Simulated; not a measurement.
# Calculated records

### Electron–phonon scattering in LaCuB in the AlB2 type

It takes space group P-6m2 (No. 187, hexagonal). Conventional cell: a = 3.789 Å, b = 3.789 Å, c = 4.249 Å, α = 90.00°, β = 90.00°, γ = 120.00°. La has 6 B at 3.05 Å and 6 Cu at 3.05 Å nearest. B has 3 Cu at 2.19 Å and 6 La at 3.05 Å nearest. Nearest to Cu lie 3 B at 2.19 Å and 6 La at 3.05 Å. Farther neighbours are not listed.

| Item | Value |
| --- | --- |
| method | DFT PBE, scalar-relativistic, plane waves, PAW |
| program | unnamed code |
| settings of one run | cutoff 420 eV, 9×9×6 k-mesh, Methfessel-Paxton occupations, smearing width 0.2 eV, 12×12×12 scattering mesh, 3×3×2 q-mesh |
| cost | 8 runs, 16 min in all on 4 threads of Intel Xeon 6975P-C (Granite Rapids), shared host (the runs of this entry) |
| notes | The structure was built from a prototype and need not be the compound’s stable phase. The resistivity is not converged: the component that moves most changes by 28 % between the two finest meshes at 300 K. The structure is a hand-built model. At 800 K the mean free path from ρℓ/ρ falls to about 1.0 nm in the direction where it is shortest, a few atomic spacings, where real metals begin to saturate below the Boltzmann values. In the run quoted no mode is imaginary at the wavevectors of the 3×3×2 mesh; wavevectors off that mesh are interpolated. Only scattering by harmonic phonons counts; impurities, grain boundaries and thermal expansion are left out. The structure was built by hand as an ordered model, and its stability against other phases was not tested. |
| run | PBE, q 3×3×2, k 9×9×6, scattering 12×12×12 |
| coupling constant λ | 0.614 |
| log mean phonon energy ħω_log | 16.3 meV |
| states at the Fermi level | 0.858 states/eV/spin/cell |
| resistivity at 300 K | 32.9, 32.9, 109 μΩ cm (xx, yy, zz) |
| Drude plasma energy | 4.73, 4.73, 2.50 eV (xx, yy, zz) |
| resistivity times mean free path | 11.5, 11.5, 29.3 × 10⁻¹⁶ Ω m² (xx, yy, zz) |
| Hall coefficient at 300 K | 23, 23, 29 (field along x, y, z) × 10⁻¹¹ m³/C |
| change between its two finest scattering meshes | λ 10 %, resistivity at 300 K 28 % |
| time of that run | 5.1 min |

On the last rung that gave a resistivity at the base settings (q 3×3×2, k 9×9×6, scattering 12×12×12), LaCuB in the AlB2 type has λ = 0.61 and a phonon-limited resistivity of 58.3 μΩ cm at 300 K.

[Hosts, paths, dates, database ids (printed as entryN), source tags and the programs' standing remarks are cut or masked in the printed files.]
